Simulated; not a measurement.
# Converging the field response of a MgSe (001) film

Aim: a convergence study of the equivalent conductor thickness of a MgSe (001) film, with the cost of each setting.

Main program and level: unnamed code; plane-wave DFT, PBE, built-in PAW, in the first sound run; inputs show where later runs differ.

### Step 1. Starting point

The cell holds 10 atoms: 5 Mg and 5 Se. Its edges and angles: a = 3.861 Å, b = 3.861 Å, c = 28.920 Å, α = 90.0°, β = 90.0°, γ = 90.0°. It derives from MgSe (rocksalt MgSe). Vacuum lies along c.

### Step 2. Single point, setting first choice

The first choice: the default cutoff of 420 eV, a 8×8×1 mesh, 18 Å of vacuum, 0.1 V/Å and a tight threshold. Each later run changes one input against this one; other functionals and files bring their own cutoffs.

input.yaml

```yaml
crystal:
  lattice:
    - [3.86080303, 0.0, 0.0]
    - [0.0, 3.86080303, 0.0]
    - [0.0, 0.0, 28.92]
  atoms:
    - { symbol: Mg, position: [0.5, 0.5, 0.3112033195] }
    - { symbol: Se, position: [0.0, 0.0, 0.3112033195] }
    - { symbol: Mg, position: [0.0, 0.0, 0.4056016598] }
    - { symbol: Se, position: [0.5, 0.5, 0.4056016598] }
    - { symbol: Mg, position: [0.5, 0.5, 0.5] }
    - { symbol: Se, position: [0.0, 0.0, 0.5] }
    - { symbol: Mg, position: [0.0, 0.0, 0.5943983402] }
    - { symbol: Se, position: [0.5, 0.5, 0.5943983402] }
    - { symbol: Mg, position: [0.5, 0.5, 0.6887966805] }
    - { symbol: Se, position: [0.0, 0.0, 0.6887966805] }
kpoints:
  mp_grid: { grid: [8, 8, 1] }
hamiltonian:
  xc: pbe
scf:
  occupations: { method: fixed }
  convergence: { dr2_threshold: 1.0e-10 }
efield:
  axis: 3
  dipole_correction: true
  ramp_position: 0.97
  ramp_width: 0.06
  amplitude: 0.1
output:
  write_potential: true
  write_density: true
  volumetric_format: npy
```

Launch:

```
dft run input.yaml --threads 4 --pin off --max-ram 6144MiB --backend cpu --events-out ev --progress --plain --runs-dir out
```

Numbers of over 12 decimals in the logs are rounded to 6 here.

Log:

```text
Engine: dft, x86_64-unknown-linux-gnu
Pseudopotentials: kind: paw
Pseudopotential: Mg, paw, valence charge 10, recommended cutoff 420 eV (normal), Mg.paw
Pseudopotential: Se, paw, valence charge 16, recommended cutoff 420 eV (normal), Se.paw
Functional definition: PBE
  parameter kappa = 0.804
  parameter beta = 0.066725
  exchange = pbe_x(kappa = kappa, mu = beta*pi^2/3)
  correlation = pbe_c(beta = beta)
Crystal: 10 atoms, lattice volume = 431.076 Å³
Basis set: ecut = 420 eV, 8497 PW (Γ)
Bands: 78, of which v1, the nominal top of the filled ones, is band 65 counted from 1 (64 counted from 0)
Symmetry: 8 space group operations
k-points: 15 of 64
Non-local potential: Mg, projectors of the file, l = 0: 3, l = 1: 2, l = 2: 1
Non-local potential: Se, projectors of the file, l = 0: 2, l = 1: 2, l = 2: 3, l = 3: 1
PAW form: soft (Blöchl's): semilocal exchange-correlation on the pseudo side does not see the compensation charge
PAW one-centre angular grid: Mg, 110 points (default); XC on 64 Gauss nodes
PAW one-centre angular grid: Se, 590 points (default); XC on 64 Gauss nodes
Initial density: superposition of atomic densities (neutral atoms: chi_scale 0, normalization atom, screened)
Initial wavefunctions: pseudopotential atomic-orbital guess
Functional: x = pbe(κ = 0.804, μ = 0.219515), c = pbe(β = 0.066725)
SCF iter   1: F=—  HF=-36978.025576 eV  |F-HF|=—  |Δ(HF+E_count)|=         —  Δρ=2.56e-2  dr2=6.17e0  ethr=3.10e-3  p=0.114 e·Å  D=4.77e-2 V/Å  ΔV_dip=-1.38 eV  dr2_dipole=1.71e-3  V_vac-E_F(+/−)=7.82/6.54 eV  ⟨swp⟩=5.3  Hψ=4296  notcnv=0  defer=153
efield: sawtooth ramp at fractional position 0.9700 (set: `efield.ramp_position`, or a place that a band, a saddle search or an elastic batch's reference lends), width 0.0600; the density the first Hamiltonian is built on has a dipole p = 0.114 e·Å; the dipole correction subtracts the counter field D = 4.77e-2 V/Å, which shifts the + side's vacuum level by -1.38 eV against the − side's; the planar-averaged density in the ramp window peaks in size at 1.0e-5 e/Å³
preconditioner: auto → Resta (q_TF=auto, 2.234 Å⁻¹)  ε∞=2.2  [insulator: Δε(μ)=2.742 eV  Ē_g=10.464 eV  n_scr=80 (ndim 8)  ℏωp=11.3 eV  f_vac=0.493  ε∞_Penn≈2.2  vacuum switching on, ρ_ref=7.9e-3 e/Å³]
SCF iter   2: F=—  HF=-36976.264894 eV  |F-HF|=—  |Δ(HF+E_count)|=    1.76e0  Δρ=1.07e-2  dr2=8.31e-1  ethr=3.10e-3  p=0.092 e·Å  D=3.86e-2 V/Å  ΔV_dip=-1.12 eV  dr2_dipole=6.40e-4  V_vac-E_F(+/−)=5.98/4.44 eV  ⟨swp⟩=2.7  Hψ=1724  notcnv=0  defer=123  κ⁻¹=1.0e0(r=1)
SCF iter   3: F=—  HF=-36976.088329 eV  |F-HF|=—  |Δ(HF+E_count)|=   1.77e-1  Δρ=4.65e-3  dr2=1.12e-1  ethr=6.39e-4  p=0.109 e·Å  D=4.59e-2 V/Å  ΔV_dip=-1.33 eV  dr2_dipole=7.52e-4  V_vac-E_F(+/−)=5.63/4.30 eV  ⟨swp⟩=2.2  Hψ=1347  notcnv=0  defer=161  κ⁻¹=7.6e-2(r=2)
SCF iter   4: F=—  HF=-36976.091008 eV  |F-HF|=—  |Δ(HF+E_count)|=   2.68e-3  Δρ=2.19e-3  dr2=1.92e-2  ethr=8.65e-5  p=0.095 e·Å  D=3.98e-2 V/Å  ΔV_dip=-1.15 eV  dr2_dipole=4.21e-4  V_vac-E_F(+/−)=5.43/3.92 eV  ⟨swp⟩=2.6  Hψ=1411  notcnv=0  defer=165  κ⁻¹=1.1e-2(r=3)
SCF iter   5: F=—  HF=-36976.095706 eV  |F-HF|=—  |Δ(HF+E_count)|=   4.70e-3  Δρ=5.26e-4  dr2=1.27e-3  ethr=1.48e-5  p=0.105 e·Å  D=4.42e-2 V/Å  ΔV_dip=-1.28 eV  dr2_dipole=1.60e-4  V_vac-E_F(+/−)=5.38/3.99 eV  ⟨swp⟩=3.0  Hψ=1481  notcnv=0  defer=165  κ⁻¹=8.0e-4(r=4)
SCF iter   6: F=—  HF=-36976.096000 eV  |F-HF|=—  |Δ(HF+E_count)|=   2.94e-4  Δρ=1.63e-4  dr2=1.59e-4  ethr=9.81e-7  p=0.100 e·Å  D=4.20e-2 V/Å  ΔV_dip=-1.21 eV  dr2_dipole=2.22e-5  V_vac-E_F(+/−)=5.40/3.95 eV  ⟨swp⟩=2.0  Hψ=1429  notcnv=0  defer=165  κ⁻¹=1.7e-4(r=5)
SCF iter   7: F=—  HF=-36976.096094 eV  |F-HF|=—  |Δ(HF+E_count)|=   9.47e-5  Δρ=8.23e-5  dr2=2.19e-5  ethr=1.22e-7  p=0.102 e·Å  D=4.26e-2 V/Å  ΔV_dip=-1.23 eV  dr2_dipole=1.23e-7  V_vac-E_F(+/−)=5.38/3.95 eV  ⟨swp⟩=2.9  Hψ=2015  notcnv=0  defer=163  κ⁻¹=7.3e-6(r=6)
SCF iter   8: F=—  HF=-36976.096112 eV  |F-HF|=—  |Δ(HF+E_count)|=   1.79e-5  Δρ=2.82e-5  dr2=4.68e-6  ethr=1.68e-8  p=0.101 e·Å  D=4.26e-2 V/Å  ΔV_dip=-1.23 eV  dr2_dipole=4.26e-10  V_vac-E_F(+/−)=5.38/3.95 eV  ⟨swp⟩=2.0  Hψ=1966  notcnv=0  defer=148  κ⁻¹=1.3e-6(r=7)
SCF iter   9: F=—  HF=-36976.095857 eV  |F-HF|=—  |Δ(HF+E_count)|=   2.55e-4  Δρ=8.23e-6  dr2=1.92e-7  ethr=3.60e-9  p=0.101 e·Å  D=4.26e-2 V/Å  ΔV_dip=-1.23 eV  dr2_dipole=3.30e-10  V_vac-E_F(+/−)=5.37/3.94 eV  ⟨swp⟩=2.5  Hψ=1901  notcnv=0  defer=147  κ⁻¹=4.6e-8(r=8)
SCF iter  10: F=—  HF=-36976.095857 eV  |F-HF|=—  |Δ(HF+E_count)|=   1.59e-7  Δρ=2.47e-6  dr2=1.96e-8  ethr=1.48e-10  p=0.101 e·Å  D=4.26e-2 V/Å  ΔV_dip=-1.23 eV  dr2_dipole=6.73e-11  V_vac-E_F(+/−)=5.37/3.94 eV  ⟨swp⟩=2.9  Hψ=2349  notcnv=0  defer=147  κ⁻¹=6.5e-8(r=8)
SCF iter  11: F=—  HF=-36976.095857 eV  |F-HF|=—  |Δ(HF+E_count)|=   1.67e-8  Δρ=8.87e-7  dr2=1.31e-9  ethr=1.51e-11  p=0.101 e·Å  D=4.26e-2 V/Å  ΔV_dip=-1.23 eV  dr2_dipole=1.97e-14  V_vac-E_F(+/−)=5.37/3.94 eV  ⟨swp⟩=2.0  Hψ=2041  notcnv=0  defer=147  κ⁻¹=1.1e-7(r=8)
SCF iter  12: F=—  HF=-36976.095857 eV  |F-HF|=—  |Δ(HF+E_count)|=   2.48e-9  Δρ=2.33e-7  dr2=1.33e-10  ethr=1.00e-12  p=0.101 e·Å  D=4.26e-2 V/Å  ΔV_dip=-1.23 eV  dr2_dipole=1.32e-15  V_vac-E_F(+/−)=5.37/3.94 eV  ⟨swp⟩=2.0  Hψ=1966  notcnv=0  defer=147  κ⁻¹=1.8e-8(r=8)
SCF iter  13: F=-36976.095857 eV  HF=-36976.095857 eV  |F-HF|=8.00e-11  |Δ(HF+E_count)|=  2.91e-11  Δρ=6.84e-8  dr2=1.32e-11  ethr=1.00e-12  p=0.101 e·Å  D=4.26e-2 V/Å  ΔV_dip=-1.23 eV  dr2_dipole=1.05e-14  V_vac-E_F(+/−)=5.37/3.94 eV  ⟨swp⟩=22.4  Hψ=5640  notcnv=0
SCF 1 converged in 13 iterations: F = -36976.095857 eV  dr2 = 1.32e-11
  greatest PAW one-centre occupation: 1.000 electrons in one spin orbital (limit 2), on the Mg atom at site 6 (counted from 0), in its partial waves of l = 0
WARN: The output density's exchange-correlation potential varies sharply where the density is thin. Do not read a vacuum level from v_tot or v_xc, or from such a field of the output density. On a cell that repeats whose density bears no net charge and no dipole along the vacuum's axis use v_es (v_loc + v_h of the components); under efield.dipole_correction with no amplitude use v_es + v_field, which holds any externa [...]
SCF converged after 13 iterations
Stability not checked: this state was not tested for a lower state beside it, because the mixer in use, unlike msr1, does not test its closes by its own steps (another_mixer; see scf.mixing.algorithm and scf.lower_state_search)
Free energy (F): -36976.095857 eV
Harris-Foulkes:  -36976.095857 eV  (|F-HF|=8.00e-11)
Internal energy: -36976.095857 eV  (E = F + TS)
E sigma→0 (E₀):  -36976.095857 eV
Fermi energy:    1.145359 eV
Dipole field:    D = 0.042573 V/Å  (p = 0.101420 e·Å, saw-weighted, corrected)
Work function:   not extracted (applied field tilts the vacuum); planar V_es + V_field profile in the machine report
Levels:          The Fermi level and band energies are counted from a zero that moves with the ramp; work functions are not
--- Per-component energies (eV) ---
  E_band       = -4351.450379
  E_kinetic    = 980.839133
  E_local      = -161062.470660  (includes V_loc(G=0)·N_el)
  E_nonlocal   = -2506.890233
  E_hartree    = 78983.810085
  E_xc         = -671.702469
  E_vxc        = -685.591253  (∫ρ·V_xc dr)
  E_paw        = -11018.075770  (= ΣΔE_a)
  E_vpaw       = 955.051647  (= ΣTr[D̂ρ^β])
  E_aug_tail   = -0.003009  (compensation charges beyond the density's cutoff)
  E_efield     = -0.007983  (sawtooth field / dipole correction)
  E_vefield    = -0.005824  (∫n·V_field dr)
  E_ewald      = 58318.405049
  E_smearing   = -0.000000  (= −TS)
  E_closure    = -0.000000  (closes the sum)
  Σ components = -36976.095857   (vs F -36976.095857, Δ=0.00e0)
--- Band table (eV; the first three rows and the last of 15) ---
  k-point 0: bands = [... 61 lower, 0.7449, 0.7449, 1.1440, 1.1440, 3.1598, 3.5586, 3.6808, 4.4716, ... 9 higher]
  k-point 1: bands = [... 61 lower, 0.7242, 0.7753, 1.0214, 1.1454, 3.7275, 3.9465, 4.0883, 4.7813, ... 9 higher]
  k-point 2: bands = [... 61 lower, 0.7290, 0.7908, 0.8349, 1.1165, 4.3128, 4.5010, 4.7030, 5.3234, ... 9 higher]
  k-point 14: bands = [... 61 lower, -0.7269, -0.7269, -0.1867, 0.0336, 2.7475, 3.1493, 3.8472, 4.6078, ... 9 higher]
```

Elapsed: 12 s, on 4 threads of Intel Xeon Platinum 8559C (Emerald Rapids), shared host; peak memory 1.4 GiB; 40 s of CPU time.

Reading the cycles: dr2 is the Hartree energy of the density residual (eV), the measure of convergence; HF is the Harris–Foulkes estimate of the energy, which meets the free energy F at convergence.

Numbers from this step:

| Property | Result |
| --- | --- |
| gap on the k-mesh | 1.602 eV |
| dipole along the normal | 0.1014 e·Å |
| equivalent conductor thickness p/(ε₀AE) | 12.31 Å |

Running mean over 2.73 Å of the planar mean, with the applied field; the ramp of the sawtooth is left out. The electron's electrostatic potential energy less the highest filled level by z:

z (Å), electron's electrostatic potential energy less the highest filled level (eV) and a bar from the least value:
```
        4       4.26 ###########################
        5       4.35 ###########################
        6       4.36 ###########################
        7       3.34 #######################
        8      -1.12 #######
        9      -2.88 
       10      -2.79 
       11      -2.70 #
       12      -2.68 #
       13      -2.68 #
       14      -2.68 #
       15      -2.66 #
       16      -2.64 #
       17      -2.60 #
       18      -2.60 #
       19      -2.66 #
       20      -2.70 #
       21      -0.57 #########
       22       3.87 #########################
       23       4.86 #############################
       24       5.02 ##############################
       25       5.13 ##############################
```

The dipole corresponds to a conductor 12.312 Å thick.

### Step 3. Single point, box 28.9 Å

Edit input.yaml of step 2 so:

```diff
@@ -29,2 +29,4 @@
   amplitude: 0.1
+basis:
+  ecutwfc: "250 eV"
 output:
```

Log:

```text
Warning: basis.ecutwfc = 250 eV is below the records' recommended 420 eV, and the density's cutoff is lower with it unless basis.ecutrho_ratio is high enough to keep the records' density cutoff: compare with a run at a higher cutoff
[...]
Crystal: 10 atoms, lattice volume = 431.076 Å³
Basis set: ecut = 250 eV, 3735 PW (Γ)
[...]
k-point 0: bands = [... 61 lower, 0.7251, 0.7251, 1.1224, 1.1224, 3.1449, 3.5588, 3.6642, 4.4741, ... 9 higher]
  k-point 1: bands = [... 61 lower, 0.7047, 0.7556, 1.0011, 1.1241, 3.7172, 3.9365, 4.0781, 4.7843, ... 9 higher]
  k-point 2: bands = [... 61 lower, 0.7100, 0.7724, 0.8156, 1.0961, 4.2991, 4.4961, 4.7051, 5.3308, ... 9 higher]
  k-point 14: bands = [... 61 lower, -0.7435, -0.7435, -0.2003, 0.0188, 2.7513, 3.1508, 3.8541, 4.6115, ... 9 higher]
[key lines of the parts left out:]
SCF converged after 12 iterations
Free energy (F): -36973.145196 eV
Fermi energy:    1.124077 eV
Dipole field:    D = 0.042523 V/Å  (p = 0.101302 e·Å, saw-weighted, corrected)
```

It took 4.7 s on 4 threads; peak memory 0.85 GiB.

The dipole corresponds to a conductor 12.298 Å thick, -0.12 % from the first choice, at 0.44 times its CPU time.

### Step 4. Run, box 28.9 Å

Edit input.yaml of step 3 so:

```diff
@@ -30,3 +30,3 @@
 basis:
-  ecutwfc: "250 eV"
+  ecutwfc: "330 eV"
 output:
```

Log:

```text
[...]
Crystal: 10 atoms, lattice volume = 431.076 Å³
Basis set: ecut = 330 eV, 5865 PW (Γ)
Bands: 78, of which v1, the nominal top of the filled ones, is band 65 counted from 1 (64 counted from 0)
Symmetry: 8 space group operations
k-points: 15 of 64
[...]
k-point 0: bands = [... 61 lower, 0.7444, 0.7444, 1.1433, 1.1433, 3.1602, 3.5597, 3.6810, 4.4727, ... 9 higher]
  k-point 1: bands = [... 61 lower, 0.7236, 0.7748, 1.0209, 1.1447, 3.7282, 3.9471, 4.0888, 4.7826, ... 9 higher]
  k-point 2: bands = [... 61 lower, 0.7284, 0.7903, 0.8344, 1.1160, 4.3128, 4.5016, 4.7039, 5.3246, ... 9 higher]
  k-point 14: bands = [... 61 lower, -0.7276, -0.7276, -0.1867, 0.0334, 2.7494, 3.1508, 3.8492, 4.6095, ... 9 higher]
[key lines of the parts left out:]
SCF converged after 13 iterations
Free energy (F): -36976.061504 eV
Fermi energy:    1.144734 eV
Dipole field:    D = 0.042569 V/Å  (p = 0.101411 e·Å, saw-weighted, corrected)
```

Wall time 6.7 s (4 threads); peak memory 1.1 GiB.

The dipole corresponds to a conductor 12.311 Å thick, -0.01 % from the first choice, at 0.64 times its CPU time.

### Step 5. Run, box 28.9 Å (run 2)

Edit input.yaml of step 4 so:

```diff
@@ -30,3 +30,3 @@
 basis:
-  ecutwfc: "330 eV"
+  ecutwfc: "600 eV"
 output:
```

Log:

```text
[...]
Crystal: 10 atoms, lattice volume = 431.076 Å³
Basis set: ecut = 600 eV, 14443 PW (Γ)
Bands: 78, of which v1, the nominal top of the filled ones, is band 65 counted from 1 (64 counted from 0)
Symmetry: 8 space group operations
k-points: 15 of 64
[...]
k-point 0: bands = [... 61 lower, 0.7448, 0.7448, 1.1438, 1.1438, 3.1596, 3.5582, 3.6806, 4.4711, ... 9 higher]
  k-point 1: bands = [... 61 lower, 0.7240, 0.7752, 1.0212, 1.1452, 3.7272, 3.9462, 4.0880, 4.7808, ... 9 higher]
  k-point 2: bands = [... 61 lower, 0.7288, 0.7906, 0.8348, 1.1164, 4.3125, 4.5007, 4.7025, 5.3229, ... 9 higher]
  k-point 14: bands = [... 61 lower, -0.7271, -0.7271, -0.1867, 0.0335, 2.7474, 3.1492, 3.8468, 4.6075, ... 9 higher]
[key lines of the parts left out:]
SCF converged after 13 iterations
Free energy (F): -36976.098785 eV
Fermi energy:    1.145199 eV
Dipole field:    D = 0.042572 V/Å  (p = 0.101417 e·Å, saw-weighted, corrected)
```

It took 16 s on 4 threads; peak memory 2 GiB; 65 s of CPU time.

The dipole corresponds to a conductor 12.312 Å thick, -0.00 % from the first choice, at 1.6 times its CPU time.

### Step 6. Run, box 28.9 Å (run 3)

Edit input.yaml of step 5 so:

```diff
@@ -17,3 +17,3 @@
 kpoints:
-  mp_grid: { grid: [8, 8, 1] }
+  mp_grid: { grid: [1, 1, 1] }
 hamiltonian:
@@ -29,4 +29,2 @@
   amplitude: 0.1
-basis:
-  ecutwfc: "600 eV"
 output:
```

Log:

```text
[...]
Crystal: 10 atoms, lattice volume = 431.076 Å³
Basis set: ecut = 420 eV, 8497 PW (Γ)
Bands: 78, of which v1, the nominal top of the filled ones, is band 65 counted from 1 (64 counted from 0)
Symmetry: 8 space group operations
k-points: 1
[...]
Internal energy: -36957.272513 eV  (E = F + TS)
E sigma→0 (E₀):  -36957.272513 eV
Fermi energy:    1.020126 eV
Dipole field:    D = 0.046492 V/Å  (p = 0.110757 e·Å, saw-weighted, corrected)
Work function:   not extracted (applied field tilts the vacuum); planar V_es + V_field profile in the machine report
[...]
--- Band table (eV) ---
  k-point 0: bands = [... 61 lower, 0.7599, 0.7599, 1.0201, 1.0201, 2.8796, 3.2611, 3.6176, 4.2021, ... 9 higher]
[key lines of the parts left out:]
SCF converged after 14 iterations
Free energy (F): -36957.272513 eV
```

Wall time 0.96 s (4 threads); peak memory 0.58 GiB.

The dipole corresponds to a conductor 13.446 Å thick, +9.21 % from the first choice, at 0.073 times its CPU time.

### Step 7. Run, box 28.9 Å (run 4)

Edit input.yaml of step 6 so:

```diff
@@ -17,3 +17,3 @@
 kpoints:
-  mp_grid: { grid: [1, 1, 1] }
+  mp_grid: { grid: [2, 2, 1] }
 hamiltonian:
```

Log:

```text
[...]
Crystal: 10 atoms, lattice volume = 431.076 Å³
Basis set: ecut = 420 eV, 8497 PW (Γ)
Bands: 78, of which v1, the nominal top of the filled ones, is band 65 counted from 1 (64 counted from 0)
Symmetry: 8 space group operations
k-points: 3 of 4
[...]
Work function:   not extracted (applied field tilts the vacuum); planar V_es + V_field profile in the machine report
[...]
--- Band table (eV) ---
  k-point 0: bands = [... 61 lower, 0.8902, 0.8902, 1.2490, 1.2490, 3.2065, 3.5780, 3.7454, 4.5035, ... 9 higher]
  k-point 1: bands = [... 61 lower, 0.7462, 0.8197, 0.8542, 0.9808, 4.7862, 5.0872, 5.3845, 5.9384, ... 9 higher]
  k-point 2: bands = [... 61 lower, -0.6335, -0.6335, -0.0280, 0.1728, 2.7593, 3.1710, 3.8827, 4.5850, ... 9 higher]
[key lines of the parts left out:]
SCF converged after 13 iterations
Free energy (F): -36973.397978 eV
Fermi energy:    1.249002 eV
Dipole field:    D = 0.043901 V/Å  (p = 0.104583 e·Å, saw-weighted, corrected)
```

Elapsed: 1.5 s, on 4 threads; peak memory 0.86 GiB; 5.2 s of CPU time.

The dipole corresponds to a conductor 12.696 Å thick, +3.12 % from the first choice, at 0.13 times its CPU time.

### Step 8. Run, box 28.9 Å (run 5)

Edit input.yaml of step 7 so:

```diff
@@ -17,3 +17,3 @@
 kpoints:
-  mp_grid: { grid: [2, 2, 1] }
+  mp_grid: { grid: [4, 4, 1] }
 hamiltonian:
```

Log:

```text
[...]
Crystal: 10 atoms, lattice volume = 431.076 Å³
Basis set: ecut = 420 eV, 8497 PW (Γ)
Bands: 78, of which v1, the nominal top of the filled ones, is band 65 counted from 1 (64 counted from 0)
Symmetry: 8 space group operations
k-points: 6 of 16
[...]
k-point 0: bands = [... 61 lower, 0.7604, 0.7604, 1.1577, 1.1577, 3.1663, 3.5625, 3.6883, 4.4755, ... 9 higher]
  k-point 1: bands = [... 61 lower, 0.7408, 0.8025, 0.8507, 1.1304, 4.3207, 4.5071, 4.7067, 5.3286, ... 9 higher]
  k-point 2: bands = [... 61 lower, 0.6688, 0.6965, 0.7536, 0.8044, 4.7449, 5.0549, 5.3242, 5.8384, ... 9 higher]
  k-point 5: bands = [... 61 lower, -0.7149, -0.7149, -0.1722, 0.0472, 2.7503, 3.1525, 3.8523, 4.6098, ... 9 higher]
[key lines of the parts left out:]
SCF converged after 13 iterations
Free energy (F): -36975.967959 eV
Fermi energy:    1.157711 eV
Dipole field:    D = 0.042651 V/Å  (p = 0.101607 e·Å, saw-weighted, corrected)
```

Run time: 3.8 s. Hardware: 4 threads; peak memory 1.1 GiB.

The dipole corresponds to a conductor 12.335 Å thick, +0.18 % from the first choice, at 0.35 times its CPU time.

### Step 9. Single point, box 28.9 Å (run 2)

Edit input.yaml of step 8 so:

```diff
@@ -17,3 +17,3 @@
 kpoints:
-  mp_grid: { grid: [4, 4, 1] }
+  mp_grid: { grid: [16, 16, 1] }
 hamiltonian:
```

Log:

```text
[...]
Crystal: 10 atoms, lattice volume = 431.076 Å³
Basis set: ecut = 420 eV, 8497 PW (Γ)
Bands: 78, of which v1, the nominal top of the filled ones, is band 65 counted from 1 (64 counted from 0)
Symmetry: 8 space group operations
k-points: 45 of 256
[...]
k-point 0: bands = [... 61 lower, 0.7444, 0.7444, 1.1434, 1.1434, 3.1595, 3.5584, 3.6805, 4.4714, ... 9 higher]
  k-point 1: bands = [... 61 lower, 0.7525, 0.9268, 0.9569, 1.1443, 3.3524, 3.6934, 3.7891, 4.5637, ... 9 higher]
  k-point 2: bands = [... 61 lower, 0.7237, 0.7748, 1.0210, 1.1448, 3.7272, 3.9463, 4.0880, 4.7811, ... 9 higher]
  k-point 44: bands = [... 61 lower, -0.7274, -0.7274, -0.1871, 0.0331, 2.7474, 3.1492, 3.8469, 4.6076, ... 9 higher]
[key lines of the parts left out:]
SCF converged after 13 iterations
Free energy (F): -36976.097135 eV
Fermi energy:    1.144801 eV
Dipole field:    D = 0.042578 V/Å  (p = 0.101431 e·Å, saw-weighted, corrected)
```

It took 30 s on 4 threads; peak memory 2.1 GiB.

The dipole corresponds to a conductor 12.313 Å thick, +0.01 % from the first choice, at 2.9 times its CPU time.

[end of part 1 of 3]

[Logs are printed without paths, hosts, clocks, repeated set-up lines and the standing remarks that a program may print on its own settings, such as how far it seeks lower states.]

[Hosts, paths, dates, database ids (printed as entryN), source tags and the programs' standing remarks are cut or masked in the printed files.]

[Maps of the electrostatic potential energy from the program leave out the sawtooth potential of an applied field or a dipole correction, so their vacuum need not be flat; planar profiles and work functions include it.]
